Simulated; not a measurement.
# Screening length and gate capacitance of trilayer honeycomb SiC from the polarisability of one sheet

I have a full calculation of three honeycomb SiC sheets in a field along their normal, and I want to know whether its screening length makes sense. The same length fixes how much charge two gates can hold at a given voltage with the stack between them. The quick route is to treat the stack as three free sheets in series. The trilayer is a hypothetical structure, built from a structure type and relaxed, with Si above C from sheet to sheet (AA′).

## From one sheet to the capacitor

I take the gates as ideal planes with charge densities $\pm\sigma$ and average all fields over the plane. No free charge lies between the gates, so $dD/dz=0$ and $D=\sigma$ everywhere between them. With $F_0=D/\varepsilon_0$, the field is

$$F(z)=\frac{D-P(z)}{\varepsilon_0}=F_0-\frac{P(z)}{\varepsilon_0}.$$

Integrating over the gate distance $d$ gives the voltage:

$$V=\int_0^d F\,dz=F_0d-\frac{1}{\varepsilon_0}\int_0^d P\,dz=F_0d-\frac{p}{\varepsilon_0A},$$

where $p$ is the induced dipole of a cell of area $A$. For small fields I take the response as linear, $p=\alpha F_0$. One sheet then lowers the voltage by $F_0\ell$, with

$$\ell=\frac{\alpha}{\varepsilon_0A}.$$

A uniform slab of thickness $t_s$ and permittivity $\varepsilon$ has $P=D(1-1/\varepsilon)$, so the same integral gives

$$\ell=t_s\left(1-\frac1\varepsilon\right).$$

Thus $\ell$ needs no choice of thickness, but it must be smaller than any thickness that describes the slab properly.

For several sheets I need the field that each one feels. A uniformly polarised sheet is equivalent to two planes of charge $\pm s$. Outside the pair their fields, $s/2\varepsilon_0$ each, cancel. Every sheet therefore feels the same $F_0$, provided that the sheets do not overlap and that the lateral structure of their dipoles can be ignored. I also assume that each sheet keeps its free polarisability. Then the lengths add:

$$V=F_0\left(d-\sum_i\ell_i\right)=F_0d_v,\qquad \frac CA=\frac{\sigma}{V}=\frac{\varepsilon_0}{d_v}.$$

Setting this equal to $\varepsilon_{ox}\varepsilon_0/\mathrm{EOT}$ for an oxide layer gives $\mathrm{EOT}=\varepsilon_{ox}d_v$.

| quantity | symbol | value | unit | origin |
| --- | --- | --- | --- | --- |
| dipole of a cell per unit field along the normal, free honeycomb SiC monolayer, atoms held, small fields | $\alpha_a$ | 0.1253 | e Å²/V | computed [1] |
| area of its cell | $A_a$ | 8.276 | Å² | computed [1] |
| distance between the outermost atomic planes of the stack | $t$ | 4.925 | Å | computed [1] |
| area of the stack's cell | $A_s$ | 8.471 | Å² | computed [1] |
| distance between the mid-planes of neighbouring sheets | $d_{12}$ | 2.400 | Å | computed [2] |
| gap of the stack along its band path | $E_g$ | 2.013 | eV | computed [2] |
| distance from the outermost atoms to each gate's charge plane | $g$ | 4 | Å | chosen condition |
| relative permittivity of SiO₂ in the definition of the equivalent oxide thickness | $\varepsilon_{ox}$ | 3.9 | – | convention |

[1] Computed: unnamed code, plane-wave DFT, PBE-D3(BJ), built-in PAW; response to a field along the normal, atoms held.

[2] Computed: unnamed code, plane-wave DFT, PBE-D3(BJ), built-in PAW.

Constants: $\varepsilon_0$ = 8.8542×10⁻¹² F/m; $e$ = 1.6022×10⁻¹⁹ C.

## The numbers

The polarisability is in e Å²/V, so I first convert the vacuum permittivity:

$$\tilde\varepsilon_0=\frac{8.8542\times10^{-12}}{1.6022\times10^{-19}}\times10^{-10}=0.005526\ \mathrm{e/(V\,Å)}.$$

For one free sheet,

$$\ell_a=\frac{0.1253}{0.005526\times8.276}=2.740\ \mathrm{Å}.$$

This is already a warning, because the sheets in the stack are only 2.400 Å apart. If I kept adding sheets at that spacing, each would add 2.400 Å to $d$ and take away 2.740 Å. The vacuum-equivalent thickness $d_v$ would shrink by 0.340 Å per sheet and finally pass through zero, which no insulator of positive permittivity allows. The sum must therefore be too large for a thick stack. I carry it through for three sheets to see how much damage is done:

$$\ell=3\times2.740=8.220\ \mathrm{Å}.$$

I place each gate's charge plane 4 Å outside the outermost atoms:

$$d=4.925+2\times4=12.93\ \mathrm{Å},$$

$$d_v=12.93-8.220=4.710\ \mathrm{Å}.$$

The capacitance follows, with 1 F/m² = 100 µF/cm²:

$$\frac CA=\frac{8.8542\times10^{-12}}{4.710\times10^{-10}}\times100=1.880\ \mathrm{µF/cm^2}.$$

The equivalent oxide thickness, with 10 Å to the nanometre, and the effective permittivity of the whole gap are

$$\mathrm{EOT}=\frac{3.9\times4.710}{10}=1.84\ \mathrm{nm},\qquad \varepsilon_{eff}=\frac{12.93}{4.710}=2.75.$$

The cell of the stack is larger than that of the free sheet. Keeping $\ell_a$ was one guess for the stretched sheet; keeping the dipole per cell is the other:

$$\ell'=\frac{3\times0.1253}{0.005526\times8.471}=8.030\ \mathrm{Å}.$$

| quantity | estimate | reference | unit | estimate less reference |
| --- | --- | --- | --- | --- |
| screening length; reference: the whole stack in a field, dipole per area over ε₀ times the field | 8.220 | 7.217 (a) | Å | +1.00 (+13.9 %) |
| screening length with the stack's cell area | 8.030 | 7.217 (a) | Å | +0.813 (+11.3 %) |
| capacitance per area; reference: the same gates with the stack's own screening length | 1.880 | 1.550 (a) | µF/cm² | +0.330 (+21 %) |

(a) Full calculation, as in [1].

## Why the sum is too large

The reference for the length is a density-functional calculation (PBE-D3) of the whole stack, at the same level as that of the free monolayer. The reference capacitance puts that length between the same ideal gates, so it shows how the miss propagates and is no second test.

The choice of area accounts for only 0.190 Å of the 1.00 Å excess. The larger part I assign to the contacts between sheets. In a thick stack at this spacing, each contact must cost at least 0.340 Å to keep the permittivity positive. If a contact costs about the same here, the two contacts remove at least 0.7 Å. This is an argument, not a separate calculation, but it has the right sign and most of the size.

The physical reason is that the electron tails of a free sheet reach into space which, in the stack, belongs to its neighbour. A spacing of 2.400 Å is well below a usual van der Waals distance and suggests partial bonding between Si and C. The larger cell fits this: three identical sheets have no lattice mismatch, so the stretching must come from their interaction. Local fields from the lateral structure of the dipoles also act at such short range; I have not separated their share.

The reference itself passes the slab test if the polarisable charge extends at least 1.1 Å beyond the outer atoms on each side, and the full calculation does show induced charge well beyond that distance. The runs for the stack and for the free monolayer both warned of a rough exchange-correlation potential where the density is thin. That concerns these same tails, so I would not lean on its last digits.

## Using the number

In a double-gated device, $C/A$ converts gate voltage into charge while the stack holds no free carriers. The sum of free sheets would promise 21 % too much charge and an EOT about 0.4 nm too thin. That is acceptable for deciding whether a measurement is feasible, but not for choosing between gate stacks that differ by a few tenths of a nanometre. For design I would take the stack's own 7.217 Å and 1.550 µF/cm².

Even those values need a margin. Moving both charge planes outward by 0.1 Å adds 0.2 Å to $d_v$, a few per cent of the capacitance, and a real metal contact also shifts charge. The atoms were held fixed, so at low frequency their displacement adds to $\ell$ and raises the capacitance. This could bring a measured value closer to my estimate, or carry it past, without making the addition of free sheets any more valid. Finally, a film this thin will leak by tunnelling, so I would use the number for a gated semiconductor layer and not for the trilayer as the only gate insulator.

Wall times in the study that this comes from, which may hold more runs than are used here (PBE-D3(BJ), SiC, k-mesh 18×18×1, cutoff 420 eV), on shared hosts:

| run | atoms | hardware | runs | wall time |
| --- | --- | --- | --- | --- |
| SCF, bands and DOS | 6 | 2 threads of Arm Neoverse N1 | 1 | 24 s |
| SCF and bands | 6 | 2 threads of Arm Neoverse N1 | 4 | 28 to 29 s each |
| SCF, bands and DOS | 2 | 2 threads of Arm Neoverse V1 | 1 | 6.1 s |
| SCF and bands | 2 | 2 threads of Arm Neoverse V1 | 2 | 6.2 s each |
